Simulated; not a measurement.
# WS2 monolayer (1T) under biaxial strain in the plane of the sheet, part 2 of 2

Aim: how do the optical modes of WS2 monolayer (1T) shift and split under this strain?

DFT PBEsol, scalar-relativistic, plane waves, PAW; PAW set soft_1.

So far, highest optical mode at the zone centre (no LO-TO term) (cm⁻¹): step 5 (modes at rest) 386.

## 7. Zone-centre modes of the member: biaxial strain of +5 % in the plane of the sheet

The zone-centre modes follow for biaxial strain of +5 % in the plane of the sheet.

input.yaml

```yaml
crystal:
  lattice:
    - [3.301558385, 0.0, 0.0]
    - [-1.6507791925, 2.8592334335, 0.0]
    - [0.0, 0.0, 29.504]
  atoms:
    - { symbol: W, position: [0.0, 0.0, 0.3389370933] }
    - { symbol: S, position: [0.3333333333, 0.6666666667, 0.3898985304] }
    - { symbol: S, position: [0.6666666667, 0.3333333333, 0.2879756562] }
  periodic: [true, true, false]
kpoints:
  mp_grid: { grid: [15, 15, 1] }
hamiltonian:
  xc: pbesol
  pseudopotentials: { kind: paw, paw: { folder: soft_1 }, xc_functional: pbe }
scf:
  occupations: { method: methfessel_paxton, width: 0.2 }
output:
  eigenvalues: true
phonons:
  method: dfpt
```

Started as:

```sh
> dft run input.yaml --threads 4 --pin off --max-ram 16384MiB --backend cpu --events-out ev --progress --plain --runs-dir out
```

Numbers of over 12 decimals in the logs are rounded to 6 here.

Output:

```text
[...]
Crystal: 3 atoms, lattice volume = 278.516 Å³
Basis set: ecut = 420 eV, 5535 PW (Γ), exchange–correlation on 48×48×400 points (8 copies of the dense FFT grid, shifted against one another)
Bands: 17, of which v1, the nominal top of the filled ones, is band 13 counted from 1 (12 counted from 0)
Symmetry: 12 space group operations
k-points: 64 of 225 (irreducible under 2 space group operations, time reversal used)
[...]
SCF iter   1: F=—  HF=-12029.477230 eV  |F-HF|=—  |Δ(HF+E_count)|=         —  Δρ=2.08e-2  dr2=1.43e0  ethr=3.10e-3  ⟨swp⟩=15.8  Hψ=11474  notcnv=0
[...]
SCF iter  11: F=-12029.036909 eV  HF=-12029.036909 eV  |F-HF|=3.27e-11  |Δ(HF+E_count)|=  5.42e-10  S|Δr|=    0.00e0  Δρ=5.93e-9  dr2=8.91e-14  ethr=1.00e-12  ⟨swp⟩=15.2  Hψ=9134  notcnv=0
SCF 1 converged in 11 iterations: F = -12029.036909 eV  dr2 = 8.91e-14
[...]
SCF converged after 11 iterations
[...]
Free energy (F): -12029.036909 eV
[...]
Internal energy: -12029.041531 eV  (E = F + TS)
E sigma→0 (E₀):  -12029.038065 eV
Entropy (-TS):   0.004622 eV (1.541 meV/atom)
Fermi energy:    -4.957432 eV
[...]
--- Band table (eV; the first three rows and the last of 64) ---
  k-point 0: bands = [... 9 lower, -7.8532, -5.9253, -5.9253, -5.8095, -5.8095, -5.3611, -1.4682, -1.4682]
  k-point 1: bands = [... 9 lower, -7.6747, -6.6713, -6.4434, -5.6747, -5.2816, -5.0455, -1.7360, -1.5092]
  k-point 2: bands = [... 9 lower, -7.7478, -7.3368, -6.9368, -5.8076, -4.7660, -4.6350, -2.1767, -1.5784]
  k-point 63: bands = [... 9 lower, -9.4172, -9.1534, -7.9521, -5.2202, -4.5372, -3.4014, -2.3389, -0.4372]
[...]
ASR residual: 3.504e-5 → 0.000e0 eV/Å²; symmetrization residual: 1.526e-5 eV/Å²
[...]
ASR residual per site (eV/Å²): 3.50e-5 3.52e-6 3.11e-6
  Γ frequencies (cm⁻¹): 0.00 0.00 0.00 215.98 215.98 272.48 272.48 361.54 362.05
[...]
```

Wall time 66 s (4 threads of Arm Neoverse V1, shared host); peak memory 1.3 GiB.

Numbers from this step:

```
sum-rule residual before enforcement                    : 3.50e-5 eV/Å²
highest optical mode at the zone centre (no LO-TO term) : 362.1 cm⁻¹
lowest optical zone-centre mode                         : 216.0 cm⁻¹
```

Patterns of degenerate modes are one choice out of their space. The modes at Γ (shares of kinetic energy by element, %):

```
mode  frequency (cm⁻¹)  symmetry  W %  S %
   1               0.0  acoustic   74   26
   2               0.0  acoustic   74   26
   3               0.0  acoustic   74   26
   4             216.0        Eu   26   74
   5             216.0        Eu   26   74
   6             272.5        Eg    0  100
   7             272.5        Eg    0  100
   8             361.5       A2u   26   74
   9             362.1       A1g    0  100
```

The lowest optical mode is real, 216 cm⁻¹, and the highest lies at 362.1 cm⁻¹.

Between step 5 and this run (strain 5 %) the value for the highest optical mode at the zone centre (no LO-TO term) moves from 386 cm⁻¹ to 362 cm⁻¹ (-6 %).

## 8. A member of the series: biaxial strain of -3 % in the plane of the sheet

The cell takes a biaxial strain of -3 % in the plane of the sheet. The cell is held, and the atoms relax in it.

input.yaml, the sections that differ from step 7:

```yaml
crystal:
  lattice:
    - [3.0500110795, 0.0, 0.0]
    - [-1.5250055397, 2.6413870767, 0.0]
    - [0.0, 0.0, 29.504]
  atoms:
    - { symbol: W, position: [0.0, 0.0, 0.3389370933] }
    - { symbol: S, position: [0.3333333333, 0.6666666667, 0.3941014406] }
    - { symbol: S, position: [0.6666666667, 0.3333333333, 0.283772746] }
  periodic: [true, true, false]
output:
  forces: true
  stress: true
  eigenvalues: true
relax:
  adjacent_minimum: "off"
  f_tol: 0.001
  max_steps: 60
# kpoints, hamiltonian, scf: as in step 7
# phonons: removed
```

Output:

```text
[...]
Crystal: 3 atoms, lattice volume = 237.692 Å³
Basis set: ecut = 420 eV, 4611 PW (Γ), exchange–correlation on 48×48×400 points (8 copies of the dense FFT grid, shifted against one another)
Bands: 17, of which v1, the nominal top of the filled ones, is band 13 counted from 1 (12 counted from 0)
Symmetry: 12 space group operations
[...]
--- Relaxed structure (5 steps of the walk, 5 accepted, 0 SCFs on fresh bases) ---
  F+E_penalty+E_count = -12029.10910089 eV   max|allowed force component| = 1.273e-5 eV/Å
  cell:  # Å, volume = 237.6919 Å³
    - [3.050011, -2.8867453015389e-11, 0.0]
    - [-1.525006, 2.641387, 0.0]
    - [0.0, 0.0, 29.504]
  atoms:
    - { symbol: W, position: [0, 0, 0.3389370933] }
    - { symbol: S, position: [0.333333, 0.666667, 0.394665] }
    - { symbol: S, position: [0.666667, 0.333333, 0.283209] }
[key lines of the parts left out:]
SCF converged after 3 iterations
Free energy (F): -12029.109101 eV
Fermi energy:    -4.920692 eV
P = ½ c Tr σ = 3.3979 N/m
```

Run time: 10 s. Hardware: 4 threads; peak memory 0.56 GiB.

Relaxation path:

```
step  energy less that of the first step (eV)  largest force component (eV/Å)
   1                                   0.0000                          0.3006
   2                                  -0.0046                          0.0814
   3                                  -0.0050                          0.0012
   4                                  -0.0050                          0.0013
   5                                  -0.0050                          0.0000
```

Forces are held to the 12 operations that the run works with; a distortion that breaks them can't arise in this run.

The atoms that moved most (Å):

```
atom     dx     dy      dz  length
  S3  0.000  0.000  -0.017   0.017
  S2  0.000  0.000   0.017   0.017
```

The relaxed structure:

```xyz
3
Lattice="3.0500 0.0000 0.0000 -1.5250 2.6414 0.0000 0.0000 0.0000 29.5040" Properties=species:S:1:pos:R:3
W     0.0000    0.0000   10.0000
S     0.0000    1.7609   11.6442
S     1.5250    0.8805    8.3558
```

This step gave:

```
area per atom : 2.685 Å²
```

The largest force component left is 0.013 meV/Å.

## 9. Zone-centre modes of the member: biaxial strain of -3 % in the plane of the sheet

The zone-centre modes follow for biaxial strain of -3 % in the plane of the sheet.

input.yaml, the sections that differ from step 8:

```yaml
crystal:
  lattice:
    - [3.0500110795, 0.0, 0.0]
    - [-1.5250055397, 2.6413870767, 0.0]
    - [0.0, 0.0, 29.504]
  atoms:
    - { symbol: W, position: [0.0, 0.0, 0.3389370933] }
    - { symbol: S, position: [0.3333333333, 0.6666666667, 0.3946648562] }
    - { symbol: S, position: [0.6666666667, 0.3333333333, 0.2832093304] }
  periodic: [true, true, false]
output:
  eigenvalues: true
phonons:
  method: dfpt
# kpoints, hamiltonian, scf: as in step 8
# relax: removed
```

Output:

```text
[...]
Crystal: 3 atoms, lattice volume = 237.692 Å³
Basis set: ecut = 420 eV, 4611 PW (Γ), exchange–correlation on 48×48×400 points (8 copies of the dense FFT grid, shifted against one another)
Bands: 17, of which v1, the nominal top of the filled ones, is band 13 counted from 1 (12 counted from 0)
Symmetry: 12 space group operations
[...]
k-point 2: bands = [... 9 lower, -7.8950, -7.1744, -6.3253, -6.2801, -4.5945, -4.0302, -1.9908, -1.3240]
  k-point 63: bands = [... 9 lower, -9.5949, -9.2201, -8.1695, -5.3221, -4.6353, -2.5131, -1.9224, -0.2158]
[...]
ASR residual: 1.791e-5 → 0.000e0 eV/Å²; symmetrization residual: 1.369e-5 eV/Å²
[...]
ASR residual per site (eV/Å²): 1.48e-5 1.79e-5 1.57e-5
  Γ frequencies (cm⁻¹): 0.00 0.00 0.00 250.22 250.22 277.80 277.80 385.81 390.19
[...]
[key lines of the parts left out:]
SCF converged after 11 iterations
Free energy (F): -12029.109101 eV
Fermi energy:    -4.920692 eV
```

Run time: 62 s. Hardware: 4 threads; peak memory 1.2 GiB.

This step gave:

| Quantity | Value |
| --- | --- |
| sum-rule residual before enforcement | 1.79e-5 eV/Å² |
| highest optical mode at the zone centre (no LO-TO term) | 390.2 cm⁻¹ |
| lowest optical zone-centre mode | 250.2 cm⁻¹ |

Patterns of degenerate modes are one choice out of their space. Modes at Γ, with each element's share of the kinetic energy:

```
mode  frequency (cm⁻¹)  symmetry  W %  S %
   1               0.0  acoustic   74   26
   2               0.0  acoustic   74   26
   3               0.0  acoustic   74   26
   4             250.2        Eu   26   74
   5             250.2        Eu   26   74
   6             277.8        Eg    0  100
   7             277.8        Eg    0  100
   8             385.8       A2u   26   74
   9             390.2       A1g    0  100
```

The lowest optical mode is real, 250 cm⁻¹, and the highest lies at 390.2 cm⁻¹.

## 10. The series together

The members are set side by side, also those not shown above.

Energies are extrapolated to zero smearing, and E0 is that at rest; the cell is clamped and the atoms are relaxed; all runs use 15×15×1 k points and Methfessel-Paxton smearing of 0.2 eV. State of the crystal along the series:

```
strain (%)  E - E0 (meV/atom)
        -3              15.65
        -2              6.477
        -1              1.518
         0                  0
         1              1.366
         2              5.895
         3              13.78
         4              24.94
         5              39.37
```

Optical modes are counted from below at rest and tracked from member to member by their patterns, and modes that stay within 0.3 cm⁻¹ of each other stand once; labels, where given, are those at rest; the cell is clamped and the atoms are relaxed; all runs use 15×15×1 k points and Methfessel-Paxton smearing of 0.2 eV. Optical modes along the series:

```
strain (%)  optical mode 1 Eu (cm⁻¹)  optical mode 2 Eg (cm⁻¹)  optical mode 3 A1g (cm⁻¹)  optical mode 4 A2u (cm⁻¹)
        -3                     250.2                     277.8                      390.2                      385.8
        -2                     248.5                     276.2                      378.9                      386.4
        -1                     228.8                     274.1                      373.4                      386.8
         0                       219                     272.9                      368.4                      386.5
         1                     227.6                     273.2                        369                      384.6
         2                     232.2                     273.8                      369.8                      380.6
         3                     229.2                     273.8                      368.4                      375.2
         4                     223.3                     273.4                      366.5                      368.9
         5                       216                     272.5                      362.1                      361.5
```

Value and slope at zero strain of a cubic (a lower polynomial where under five rows exist) through the rows within 2 % of rest. Slopes at rest:

```
              mode  frequency (cm⁻¹)  shift per percent of strain (cm⁻¹)
 optical mode 1 Eu             221.6                                0.53
 optical mode 2 Eg             273.1                               -0.43
optical mode 3 A1g             369.3                               -2.17
optical mode 4 A2u             386.5                               -0.94
```

## 11. Summary of results

```
members                                                          : 9
highest optical mode at the zone centre (no LO-TO term), at rest : 386.5 cm⁻¹
optical mode 1 Eu, shift per percent                             : 0.53 cm⁻¹
optical mode 2 Eg, shift per percent                             : -0.43 cm⁻¹
optical mode 3 A1g, shift per percent                            : -2.17 cm⁻¹
optical mode 4 A2u, shift per percent                            : -0.94 cm⁻¹
```

What this shows: Within 2 % of rest several modes bend away from a straight line, so single slopes hold only near rest. These are harmonic frequencies at zero temperature: anharmonic shifts, linewidths and thermal expansion are left out. Spin-orbit coupling is left out, which can matter for the heavy elements here. With no gap, or one that is small against the smearing, the frequencies hang on the k mesh and the smearing, most of all near Kohn anomalies. A semilocal functional can close a gap that the real compound would have, so the metallic treatment may be an artefact of the level. The starting cell was built on a prototype and not taken from a measurement. The PAW files were made for PBE; the program adapts parts of them to the functional of the run, but their partial waves stay those of PBE, an approximation that was not tested in this session. Only the zone centre was solved, so an instability at another wavevector cannot show here.

[Logs are printed without paths, hosts, clocks, repeated set-up lines and the standing remarks that a program may print on its own settings, such as how far it seeks lower states.]

[Hosts, paths, dates, database ids (printed as entryN), source tags and the programs' standing remarks are cut or masked in the printed files.]
